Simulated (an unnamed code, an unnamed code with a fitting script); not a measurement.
## Mesh, cutoff and frequencies in RPA: LiHS (Ama2)

How far must mesh and response cutoff go for RPA on LiHS (Ama2)?

Method: EXX+RPA on LDA, plane waves, norm-conserving pseudopotentials, in the unnamed code.

## 1. The structure

It takes space group Ama2 (No. 40, orthorhombic). The conventional cell has a = 6.157 Å, b = 5.618 Å, c = 5.515 Å, α = 90.00°, β = 90.00°, γ = 90.00°. Nearest to Li lie 4 S at 2.49 to 2.51 Å. Nearest to H lie 1 S at 1.35 Å. Nearest to S lie 1 H at 1.35 Å and 4 Li at 2.49 to 2.51 Å. Farther neighbours and most contacts between anions are not listed.

Structure file:

```cif
data_structure
_symmetry_space_group_name_H-M 'Ama2'
_symmetry_Int_Tables_number 40
_cell_length_a 6.1569
_cell_length_b 5.6184
_cell_length_c 5.5148
_cell_angle_alpha 90.000
_cell_angle_beta 90.000
_cell_angle_gamma 90.000
_cell_volume 190.77
loop_
_atom_site_label
_atom_site_type_symbol
_atom_site_symmetry_multiplicity
_atom_site_Wyckoff_symbol
_atom_site_fract_x
_atom_site_fract_y
_atom_site_fract_z
_atom_site_occupancy
Li1 Li 4 a 0.50000 0.00000 0.50166 1
H1 H 4 b 0.25000 0.57480 0.55829 1
S1 S 4 b 0.75000 0.26171 0.73705 1
```

The cell and positions come from the Crystallography Open Database and are kept as given unless a step says otherwise. The program's search for lower electronic states was switched off, so nothing shows that the state found is the lowest.

## 2. Base settings, 2×3×3 mesh, cutoffs to 160 eV, 438 empty bands

The RPA correlation energy is summed at several response cutoffs, since it converges slowly from above.

Contents of input.yaml:

```yaml
crystal:
  lattice:
    - [6.15687, 0.0, 0.0]
    - [0.0, 2.809205, 2.75739]
    - [0.0, -2.809205, 2.75739]
  atoms:
    - { symbol: Li, position: [0.5, 0.50166, 0.50166] }
    - { symbol: Li, position: [0.0, 0.50166, 0.50166] }
    - { symbol: H, position: [0.25, 0.13309, 0.98349] }
    - { symbol: H, position: [0.75, 0.98349, 0.13309] }
    - { symbol: S, position: [0.75, 0.99876, 0.47534] }
    - { symbol: S, position: [0.25, 0.47534, 0.99876] }
kpoints:
  mp_grid: { grid: [2, 3, 3] }
hamiltonian:
  xc: lda
  pseudopotentials: { kind: nc, xc_functional: pbe }
scf:
  occupations: { method: fixed }
  lower_state_search: "off"
  convergence: { dr2_threshold: 1.0e-09 }
output:
  rpa_energy:
    ecut_chi_ladder: [96, 112, 128, 144, 160]
    long_wavelength: optical_limit
    n_empty_bands: 438
basis:
  ecutwfc: 1034.032677
  xc_grid: 3
```

Launch:

```sh
> dft run input.yaml --threads 16 --pin off --max-ram 27648MiB --backend cpu --events-out ev --progress --plain --runs-dir out
```

Output:

```text
Engine: dft, aarch64-unknown-linux-gnu
Pseudopotentials: kind: nc
Pseudopotential: Li, nc, valence charge 3, recommended cutoff 1034.032677 eV (normal), Li.nc.paw
Pseudopotential: H, nc, valence charge 1, recommended cutoff 979.609905 eV (normal), H.nc.paw
Pseudopotential: S, nc, valence charge 6, recommended cutoff 770 eV (normal), S.nc.paw (PseudoDojo's, or run here from an input of PseudoDojo's: the run reads no file of this project's for it)
Functional definition: SPW92
  exchange = slater_x
  correlation = pw_c
Crystal: 6 atoms, lattice volume = 95.383 Å³
Basis set: ecut = 1034.032677 eV, 7221 PW (Γ), exchange–correlation on 216×135×135 points (27 copies of the dense FFT grid, shifted against one another)
Bands: 16, of which v1, the nominal top of the filled ones, is band 10 counted from 1 (9 counted from 0)
Symmetry: 4 space group operations
Space group: Ama2 (ITA 40), of the structure as read, at distance tolerance 4.6e-5 Å
k-points: 8 of 18 (time reversal used)
Non-local potential: Li, projectors of the file, l = 0: 2, l = 1: 2
Non-local potential: H, projectors of the file, l = 0: 2, l = 1: 1
Non-local potential: S, projectors of the file, l = 0: 2, l = 1: 2, l = 2: 2
Initial density: superposition of atomic densities (chi_scale 0.1, normalization cell, long waves kept (reshape's long-wave potential 0.00 eV rms))
Initial wavefunctions: pseudopotential atomic-orbital guess
Functional: x = slater, c = lda
SCF iter   1: F=—  HF=-1022.556133 eV  |F-HF|=—  |Δ(HF+E_count)|=         —  Δρ=4.01e-2  dr2=1.70e0  ethr=3.10e-3  ⟨swp⟩=5.4  Hψ=720  notcnv=0  defer=20
preconditioner: auto → none  [insulator: Δε(μ)=3.722 eV  Ē_g=11.147 eV  n_scr=16 (ndim 8)  ℏωp=15.2 eV  f_vac=0.000  ε∞_Penn≈2.9]
SCF iter   2: F=—  HF=-1021.954909 eV  |F-HF|=—  |Δ(HF+E_count)|=   6.01e-1  Δρ=1.71e-2  dr2=2.25e-1  ethr=3.10e-3  ⟨swp⟩=3.0  Hψ=269  notcnv=0  defer=32
SCF iter   3: F=—  HF=-1021.876788 eV  |F-HF|=—  |Δ(HF+E_count)|=   7.81e-2  Δρ=3.27e-3  dr2=1.23e-2  ethr=1.12e-3  ⟨swp⟩=3.0  Hψ=195  notcnv=0  defer=32
SCF iter   4: F=—  HF=-1021.873506 eV  |F-HF|=—  |Δ(HF+E_count)|=   3.28e-3  Δρ=7.52e-4  dr2=2.36e-4  ethr=6.14e-5  ⟨swp⟩=2.5  Hψ=187  notcnv=0  defer=32
SCF iter   5: F=—  HF=-1021.873517 eV  |F-HF|=—  |Δ(HF+E_count)|=   1.07e-5  Δρ=2.07e-4  dr2=2.66e-5  ethr=1.18e-6  ⟨swp⟩=2.1  Hψ=182  notcnv=0  defer=32
SCF iter   6: F=—  HF=-1021.873514 eV  |F-HF|=—  |Δ(HF+E_count)|=   2.50e-6  Δρ=4.53e-5  dr2=9.39e-7  ethr=1.33e-7  ⟨swp⟩=2.1  Hψ=167  notcnv=0  defer=30
SCF iter   7: F=—  HF=-1021.873514 eV  |F-HF|=—  |Δ(HF+E_count)|=   1.18e-7  Δρ=6.52e-6  dr2=2.99e-8  ethr=4.70e-9  ⟨swp⟩=2.0  Hψ=186  notcnv=0  defer=25
SCF iter   8: F=-1021.873514 eV  HF=-1021.873514 eV  |F-HF|=6.82e-13  |Δ(HF+E_count)|=  7.07e-10  Δρ=1.22e-6  dr2=7.05e-10  ethr=5.00e-12  ⟨swp⟩=11.0  Hψ=917  notcnv=0
SCF 1 converged in 8 iterations: F = -1021.873514 eV  dr2 = 7.05e-10
NSCF: frozen V_eff on 8 k-points
EXX+RPA screening: q 1/8 (q-point 2)
EXX+RPA screening: q 2/8 (q-point 6)
EXX+RPA screening: q 3/8
EXX+RPA screening: q 4/8
EXX+RPA screening: q 5/8 (q-point 7)
EXX+RPA screening: q 6/8 (q-point 8)
EXX+RPA screening: q 7/8 (q-point 5)
EXX+RPA screening: q 8/8 (q-point 1)
NSCF: frozen V_eff on 1 k-points
NSCF: frozen V_eff on 1 k-points
[...]
SCF converged after 8 iterations
Free energy (F): -1021.873514 eV
Harris-Foulkes:  -1021.873514 eV  (|F-HF|=6.82e-13)
Internal energy: -1021.873514 eV  (E = F + TS)
E sigma→0 (E₀):  -1021.873514 eV
Fermi energy:    0.786787 eV
--- Per-component energies (eV) ---
  E_band       = -230.423099
  E_kinetic    = 524.522973
  E_local      = -677.126189  (includes V_loc(G=0)·N_el)
  E_nonlocal   = -194.459613
  E_hartree    = 210.149864
  E_xc         = -275.052394
  E_vxc        = -303.659869  (∫ρ·V_xc dr)
  E_ewald      = -609.908156
  E_smearing   = -0.000000  (= −TS)
  E_closure    = -0.000000  (closes the sum)
  Σ components = -1021.873514   (vs F -1021.873514, Δ=0.00e0)
--- Band table (eV; the first three rows and the last of 8) ---
  k-point 0: bands = [... 6 lower, -1.3907, 0.1276, 0.1831, 0.7868, 3.9580, 4.3411, 5.7530, 5.7707, ... 2 higher]
  k-point 1: bands = [... 6 lower, -1.2289, -0.9196, 0.2604, 0.2918, 4.7495, 5.9292, 7.2892, 7.8917, ... 2 higher]
  k-point 2: bands = [... 6 lower, -1.0770, -0.8483, -0.5179, 0.0323, 5.4739, 5.9010, 7.2657, 8.0700, ... 2 higher]
  k-point 7: bands = [... 6 lower, -1.0984, -1.0984, -0.1073, -0.1073, 6.6122, 6.6122, 7.4269, 7.4269, ... 2 higher]
--- EXX+RPA: 2×3×3 mesh (8 irreducible q, 100/144 k–q pairs), 448 bands' worth read of 453 solved (the sum completed by the states above those read; Γ's head and wings end at those read), 10 occupied, 12 to 13 frequency nodes, the response taken to reach 761.4 eV, pair-density box ratio 4, q→0 included in E_x (Coulomb truncated on the Wigner–Seitz cell) and E_c (k·p head, wings) ---
  smallest occupied→empty transition 3.171e0 eV, smallest direct gap 3.171e0 eV
  indirect gap at most 3.171e0 eV, over 8 k-points of the mesh
  E_x                     =      -219.647595 eV
  E_xc[n_v+n_c], E_xc[n_v] =      -275.052395, -227.104529 eV (parent functional, the pass's orbitals; any nonlocal part keeps n_c)
  E_c ladder  E_cut^χ (eV)   ⟨N_G⟩      E_cut^sphere (eV)      E_c (eV)
                   96.00      204.2             96.14        -20.431373
                  112.00      255.6            111.68        -21.365030
                  128.00      312.8            127.78        -22.133000
                  144.00      375.2            144.23        -22.760309
                  160.00      439.2            160.20        -23.260502
  E_c(E_cut→∞)            =       -25.636291 ± 0.129572 eV  (E_cut^-3/2 fit over 5 rungs)
  S(q), 6 of 7 wave vectors   |q| (1/Å)       S_0(q)   S_0 (bands read)   S_RPA(q)   (top rung; structure_factors; the frequency nodes sum S_0 to within 3.0e-7)
    ( 0.5000,  0.0000,  0.0000)    0.51026     0.068545           0.068391   0.038330
    ( 0.0000,  0.0000,  0.3333)    0.53216     0.075909           0.075743   0.041768
    ( 0.5000,  0.0000,  0.3333)    0.73726     0.131904           0.131579   0.076866
    ( 0.0000,  0.3333, -0.3333)    0.74555     0.138109           0.137777   0.080178
    ( 0.0000,  0.3333,  0.3333)    0.75956     0.143045           0.142698   0.083129
    ( 0.5000,  0.3333, -0.3333)    0.90344     0.186155           0.185660   0.113565
  core–valence xc dropped  : E_EXX =      -966.468715 eV   E_EXX+RPA =      -992.105005 eV
  core–valence xc semilocal: E_EXX =     -1014.416580 eV   E_EXX+RPA =     -1040.052871 eV
```

Elapsed: 77 s, on 16 threads of Arm Neoverse N1, shared host; peak memory 6.9 GiB; 17 min of CPU time.

The column dr2 measures how far the density is from self-consistency, as an energy; F and HF (Harris–Foulkes) agree once it is small.

Numbers from this step:

- exact exchange energy: -219.6476 eV
- RPA correlation energy: -25.64 eV

Extrapolated from these cutoffs, the correlation energy is -4.27 eV per atom (fit error 0.02); such a limit moves with the range of cutoffs.

RPA ladder, by row:

```tsv
response cutoff (eV)	mean plane waves	sphere-equivalent cutoff (eV)	correlation energy (eV)
96	204.2	96.14	-20.43
112	255.6	111.7	-21.36
128	312.8	127.8	-22.13
144	375.2	144.2	-22.76
160	439.2	160.2	-23.26
```

## 3. Base settings, 2×3×3 mesh, cutoffs to 160 eV, 460 empty bands, volume +5 %

The cell differs from the one that the last finished run ended in (a 6.157 → 6.258 Å, b 3.936 → 4.001 Å, c 3.936 → 4.001 Å).

Edit input.yaml of step 2 so:

```diff
@@ -2,5 +2,5 @@
   lattice:
-    - [6.15687, 0.0, 0.0]
-    - [0.0, 2.809205, 2.75739]
-    - [0.0, -2.809205, 2.75739]
+    - [6.2578202374, 0.0, 0.0]
+    - [0.0, 2.8552657275, 2.8026011503]
+    - [0.0, -2.8552657275, 2.8026011503]
   atoms:
@@ -25,3 +25,3 @@
     long_wavelength: optical_limit
-    n_empty_bands: 438
+    n_empty_bands: 460
 basis:
```

Output:

```text
[...]
Crystal: 6 atoms, lattice volume = 100.152 Å³
Basis set: ecut = 1034.032677 eV, 7609 PW (Γ), exchange–correlation on 216×135×135 points (27 copies of the dense FFT grid, shifted against one another)
Bands: 16, of which v1, the nominal top of the filled ones, is band 10 counted from 1 (9 counted from 0)
Symmetry: 4 space group operations
[...]
k-points: 8 of 18 (time reversal used)
[...]
( 0.5000,  0.0000,  0.3333)    0.72537     0.129759           0.129445   0.075720
    ( 0.0000,  0.3333, -0.3333)    0.73352     0.136012           0.135690   0.079029
    ( 0.0000,  0.3333,  0.3333)    0.74730     0.140935           0.140603   0.081938
    ( 0.5000,  0.3333, -0.3333)    0.88887     0.183391           0.182911   0.111941
  core–valence xc dropped  : E_EXX =      -966.490725 eV   E_EXX+RPA =      -992.080276 eV
  core–valence xc semilocal: E_EXX =     -1014.416387 eV   E_EXX+RPA =     -1040.005937 eV
[key lines of the parts left out:]
SCF converged after 8 iterations
Free energy (F): -1021.812727 eV
Fermi energy:    0.481197 eV
```

Wall time 91 s (16 threads); peak memory 7.6 GiB; 20 min of CPU time.

Numbers from this step:

* exact exchange energy: -218.8640 eV
* RPA correlation energy: -25.59 eV

Extrapolated from these cutoffs, the correlation energy is -4.26 eV per atom (fit error 0.02); such a limit moves with the range of cutoffs.

RPA ladder, by row:

```tsv
response cutoff (eV)	mean plane waves	sphere-equivalent cutoff (eV)	correlation energy (eV)
96	214.6	96.21	-20.41
112	268.9	111.8	-21.35
128	326.8	127.3	-22.08
144	394.3	144.3	-22.73
160	460.9	160.2	-23.22
```

## 4. Response cutoff, 2×3×3 mesh, cutoffs to 90 eV, 184 empty bands

input.yaml, the sections that differ from step 3:

```yaml
crystal:
  lattice:
    - [6.15687, 0.0, 0.0]
    - [0.0, 2.809205, 2.75739]
    - [0.0, -2.809205, 2.75739]
  atoms:
    - { symbol: Li, position: [0.5, 0.50166, 0.50166] }
    - { symbol: Li, position: [0.0, 0.50166, 0.50166] }
    - { symbol: H, position: [0.25, 0.13309, 0.98349] }
    - { symbol: H, position: [0.75, 0.98349, 0.13309] }
    - { symbol: S, position: [0.75, 0.99876, 0.47534] }
    - { symbol: S, position: [0.25, 0.47534, 0.99876] }
output:
  rpa_energy:
    ecut_chi_ladder: [54, 63, 72, 81, 90]
    long_wavelength: optical_limit
    n_empty_bands: 184
# kpoints, hamiltonian, scf, basis: as in step 3
```

Output:

```text
[...]
Crystal: 6 atoms, lattice volume = 95.383 Å³
Basis set: ecut = 1034.032677 eV, 7221 PW (Γ), exchange–correlation on 216×135×135 points (27 copies of the dense FFT grid, shifted against one another)
Bands: 16, of which v1, the nominal top of the filled ones, is band 10 counted from 1 (9 counted from 0)
Symmetry: 4 space group operations
[...]
k-points: 8 of 18 (time reversal used)
[...]
( 0.5000,  0.0000,  0.3333)    0.73726     0.131904           0.130704   0.077008
    ( 0.0000,  0.3333, -0.3333)    0.74555     0.138109           0.136885   0.080338
    ( 0.0000,  0.3333,  0.3333)    0.75956     0.143045           0.141787   0.083280
    ( 0.5000,  0.3333, -0.3333)    0.90344     0.186155           0.184325   0.113798
  core–valence xc dropped  : E_EXX =      -966.468715 eV   E_EXX+RPA =      -989.632971 eV
  core–valence xc semilocal: E_EXX =     -1014.416580 eV   E_EXX+RPA =     -1037.580837 eV
[key lines of the parts left out:]
SCF converged after 8 iterations
Free energy (F): -1021.873514 eV
Fermi energy:    0.786787 eV
```

Wall time 20 s (16 threads); peak memory 2.7 GiB; 4.4 min of CPU time.

This step gave:

```yaml
exact_exchange_energy: -219.6476 eV
rpa_correlation_energy: -23.16 eV
```

Extrapolated from these cutoffs, the correlation energy is -3.86 eV per atom (fit error 0.04); such a limit moves with the range of cutoffs.

## 5. Response cutoff, 2×3×3 mesh, cutoffs to 90 eV, 194 empty bands, volume +5 %

Edit input.yaml of step 4 so:

```diff
@@ -2,5 +2,5 @@
   lattice:
-    - [6.15687, 0.0, 0.0]
-    - [0.0, 2.809205, 2.75739]
-    - [0.0, -2.809205, 2.75739]
+    - [6.2578202374, 0.0, 0.0]
+    - [0.0, 2.8552657275, 2.8026011503]
+    - [0.0, -2.8552657275, 2.8026011503]
   atoms:
@@ -25,3 +25,3 @@
     long_wavelength: optical_limit
-    n_empty_bands: 184
+    n_empty_bands: 194
 basis:
```

Output:

```text
[...]
Crystal: 6 atoms, lattice volume = 100.152 Å³
Basis set: ecut = 1034.032677 eV, 7609 PW (Γ), exchange–correlation on 216×135×135 points (27 copies of the dense FFT grid, shifted against one another)
Bands: 16, of which v1, the nominal top of the filled ones, is band 10 counted from 1 (9 counted from 0)
Symmetry: 4 space group operations
[...]
k-points: 8 of 18 (time reversal used)
[...]
( 0.5000,  0.0000,  0.3333)    0.72537     0.129759           0.128610   0.075860
    ( 0.0000,  0.3333, -0.3333)    0.73352     0.136012           0.134857   0.079191
    ( 0.0000,  0.3333,  0.3333)    0.74730     0.140935           0.139734   0.082097
    ( 0.5000,  0.3333, -0.3333)    0.88887     0.183391           0.181649   0.112180
  core–valence xc dropped  : E_EXX =      -966.490725 eV   E_EXX+RPA =      -989.629103 eV
  core–valence xc semilocal: E_EXX =     -1014.416387 eV   E_EXX+RPA =     -1037.554765 eV
[key lines of the parts left out:]
SCF converged after 8 iterations
Free energy (F): -1021.812727 eV
Fermi energy:    0.481197 eV
```

Run time: 21 s. Hardware: 16 threads; peak memory 2.9 GiB; 4.8 min of CPU time.

This step gave:

```
exact exchange energy  : -218.8640 eV
RPA correlation energy : -23.14 eV
```

Extrapolated from these cutoffs, the correlation energy is -3.86 eV per atom (fit error 0.04); such a limit moves with the range of cutoffs.

## 6. Response cutoff, 2×3×3 mesh, cutoffs to 240 eV, 805 empty bands

input.yaml, the sections that differ from step 5:

```yaml
crystal:
  lattice:
    - [6.15687, 0.0, 0.0]
    - [0.0, 2.809205, 2.75739]
    - [0.0, -2.809205, 2.75739]
  atoms:
    - { symbol: Li, position: [0.5, 0.50166, 0.50166] }
    - { symbol: Li, position: [0.0, 0.50166, 0.50166] }
    - { symbol: H, position: [0.25, 0.13309, 0.98349] }
    - { symbol: H, position: [0.75, 0.98349, 0.13309] }
    - { symbol: S, position: [0.75, 0.99876, 0.47534] }
    - { symbol: S, position: [0.25, 0.47534, 0.99876] }
output:
  rpa_energy:
    ecut_chi_ladder: [144, 168, 192, 216, 240]
    long_wavelength: optical_limit
    n_empty_bands: 805
# kpoints, hamiltonian, scf, basis: as in step 5
```

Output:

```text
[...]
Crystal: 6 atoms, lattice volume = 95.383 Å³
Basis set: ecut = 1034.032677 eV, 7221 PW (Γ), exchange–correlation on 216×135×135 points (27 copies of the dense FFT grid, shifted against one another)
Bands: 16, of which v1, the nominal top of the filled ones, is band 10 counted from 1 (9 counted from 0)
Symmetry: 4 space group operations
[...]
k-points: 8 of 18 (time reversal used)
[...]
( 0.5000,  0.0000,  0.3333)    0.73726     0.131904           0.131802   0.076812
    ( 0.0000,  0.3333, -0.3333)    0.74555     0.138109           0.138004   0.080126
    ( 0.0000,  0.3333,  0.3333)    0.75956     0.143045           0.142936   0.083066
    ( 0.5000,  0.3333, -0.3333)    0.90344     0.186155           0.185999   0.113488
  core–valence xc dropped  : E_EXX =      -966.468715 eV   E_EXX+RPA =      -993.117607 eV
  core–valence xc semilocal: E_EXX =     -1014.416580 eV   E_EXX+RPA =     -1041.065473 eV
[key lines of the parts left out:]
SCF converged after 8 iterations
Free energy (F): -1021.873514 eV
Fermi energy:    0.786787 eV
```

Run time: 5 min. Hardware: 16 threads; peak memory 16 GiB; 67 min of CPU time.

Numbers from this step:

| Item | Value |
| --- | --- |
| exact exchange energy | -219.6476 eV |
| RPA correlation energy | -26.65 eV |

Extrapolated from these cutoffs, the correlation energy is -4.44 eV per atom (fit error 0.02); such a limit moves with the range of cutoffs.

## 7. Response cutoff, 2×3×3 mesh, cutoffs to 240 eV, 845 empty bands, volume +5 %

Edit input.yaml of step 6 so:

```diff
@@ -2,5 +2,5 @@
   lattice:
-    - [6.15687, 0.0, 0.0]
-    - [0.0, 2.809205, 2.75739]
-    - [0.0, -2.809205, 2.75739]
+    - [6.2578202374, 0.0, 0.0]
+    - [0.0, 2.8552657275, 2.8026011503]
+    - [0.0, -2.8552657275, 2.8026011503]
   atoms:
@@ -25,3 +25,3 @@
     long_wavelength: optical_limit
-    n_empty_bands: 805
+    n_empty_bands: 845
 basis:
```

Output:

```text
[...]
Crystal: 6 atoms, lattice volume = 100.152 Å³
Basis set: ecut = 1034.032677 eV, 7609 PW (Γ), exchange–correlation on 216×135×135 points (27 copies of the dense FFT grid, shifted against one another)
Bands: 16, of which v1, the nominal top of the filled ones, is band 10 counted from 1 (9 counted from 0)
Symmetry: 4 space group operations
[...]
k-points: 8 of 18 (time reversal used)
[...]
( 0.5000,  0.0000,  0.3333)    0.72537     0.129759           0.129661   0.075668
    ( 0.0000,  0.3333, -0.3333)    0.73352     0.136012           0.135914   0.078973
    ( 0.0000,  0.3333,  0.3333)    0.74730     0.140935           0.140833   0.081883
    ( 0.5000,  0.3333, -0.3333)    0.88887     0.183391           0.183242   0.111865
  core–valence xc dropped  : E_EXX =      -966.490725 eV   E_EXX+RPA =      -993.080538 eV
  core–valence xc semilocal: E_EXX =     -1014.416387 eV   E_EXX+RPA =     -1041.006199 eV
[key lines of the parts left out:]
SCF converged after 8 iterations
Free energy (F): -1021.812727 eV
Fermi energy:    0.481197 eV
```

Run time: 5.7 min. Hardware: 16 threads; peak memory 18 GiB; 78 min of CPU time.

Numbers from this step:

- exact exchange energy: -218.8640 eV
- RPA correlation energy: -26.59 eV

Extrapolated from these cutoffs, the correlation energy is -4.43 eV per atom (fit error 0.02); such a limit moves with the range of cutoffs.

(Continued in part 2 of 3.)

[Paths, hosts, dates, memory and timing lines, banners, echoed tables and standing remarks are left out of the program output.]

[Logs are printed without paths, hosts, clocks, repeated set-up lines and the standing remarks that a program may print on its own settings, such as how far it seeks lower states.]

[Runs of the session that timed out or met a known fault of the program may be left out.]

[Hosts, paths, dates, database ids (printed as entryN), source tags and the programs' standing remarks are cut or masked in the printed files.]
